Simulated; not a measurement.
The system is Hf2C(OH)2 MXene under honeycomb MgO, AC.

The cell holds 9 atoms: 2 H, 3 O, 2 Hf, 1 C and 1 Mg. Its edges and angles: a = 3.243 Å, b = 3.243 Å, c = 26.970 Å, α = 90.0°, β = 90.0°, γ = 120.0°. Regions: layer 1: Hf2C(OH)2 MXene, 7 atoms (2 H, 2 O, 2 Hf and 1 C); layer 2: honeycomb MgO, 2 atoms (1 O and 1 Mg). Vacuum lies along c.

```xyz
9
Lattice="3.2428 0.0000 0.0000 -1.6214 2.8084 0.0000 0.0000 0.0000 26.9703" Properties=species:S:1:pos:R:3
H     0.0000    1.8722    9.0000
O     0.0000    1.8722    9.9785
Hf    1.6214    0.9361   11.3016
C     0.0000    0.0000   12.5112
Hf    0.0000    1.8722   13.7254
O     1.6214    0.9361   15.0145
H     1.6214    0.9361   15.9977
O     0.0000    1.8722   17.7527
Mg    0.0000    0.0000   17.9703
```

Level of theory: plane-wave DFT, PBEsol-D3(BJ), built-in PAW. Settings: cutoff 420 eV, 18×18×1 k-mesh, smearing width 0.05 eV, 2 layers. The main runs have no spin polarisation; a magnetic state could lie lower and would change these results. Spin-orbit coupling is left out, which matters for the bands of elements this heavy.

Question: Give the electronic bands at this level of theory.

An even count of 86 valence electrons could fill 43 bands, but bands overlap in energy here, so the system is a metal. Of the bands kept, 2 cross the Fermi level on this path.

Electronic bands along the path, in eV, zero at the Fermi level:

```csv
point,band 40,band 41,band 42,band 43,band 44,band 45,band 46,band 47
Γ,-4.14,-2.71,-2.71,-0.58,-0.20,0.54,0.54,0.55
halfway,-4.26,-4.05,-3.02,-1.18,0.73,0.85,1.64,2.00
M,-4.01,-3.53,-2.93,-2.27,2.52,3.11,3.30,3.60
halfway,-3.95,-3.94,-3.53,-0.85,2.39,2.88,3.00,3.59
K,-4.43,-3.87,-3.53,1.13,1.49,1.55,3.52,3.53
halfway,-4.30,-3.91,-3.56,-0.34,0.25,1.20,1.28,2.51
Γ,-4.14,-2.71,-2.71,-0.58,-0.20,0.54,0.54,0.55
```

Measured cost of this study's runs, whether or not they are used above (Hf2MgH2CO3, 9 atoms, cutoff 420 eV), all on 2 threads of Intel Xeon Platinum 8488C (Sapphire Rapids), shared host:

| run | level | k-mesh | runs | wall time |
| --- | --- | --- | --- | --- |
| cell relaxation | PBEsol-D3(BJ) | 12×12×1 | 1 | 5.1 min |
| SCF, bands and DOS | PBEsol-D3(BJ) | 18×18×1 | 2 | 80 s to 1.8 min each |
| SCF and bands | PBEsol-D3(BJ) | 18×18×1 | 4 | 53 to 55 s each |
| SCF and bands (altered settings) | PBEsol-D3(BJ) | 18×18×1 | 1 | 2.1 min |
| SCF and bands (altered settings) | RPBE+D3(BJ) | 18×18×1 | 1 | 71 s |

[Logs are printed without paths, hosts, clocks, repeated set-up lines and the standing remarks that a program may print on its own settings, such as how far it seeks lower states.]

[Hosts, paths, dates, database ids (printed as entryN), source tags and the programs' standing remarks are cut or masked in the printed files.]

[Maps of the electrostatic potential energy from the program leave out the sawtooth potential of an applied field or a dipole correction, so their vacuum need not be flat; planar profiles and work functions include it.]
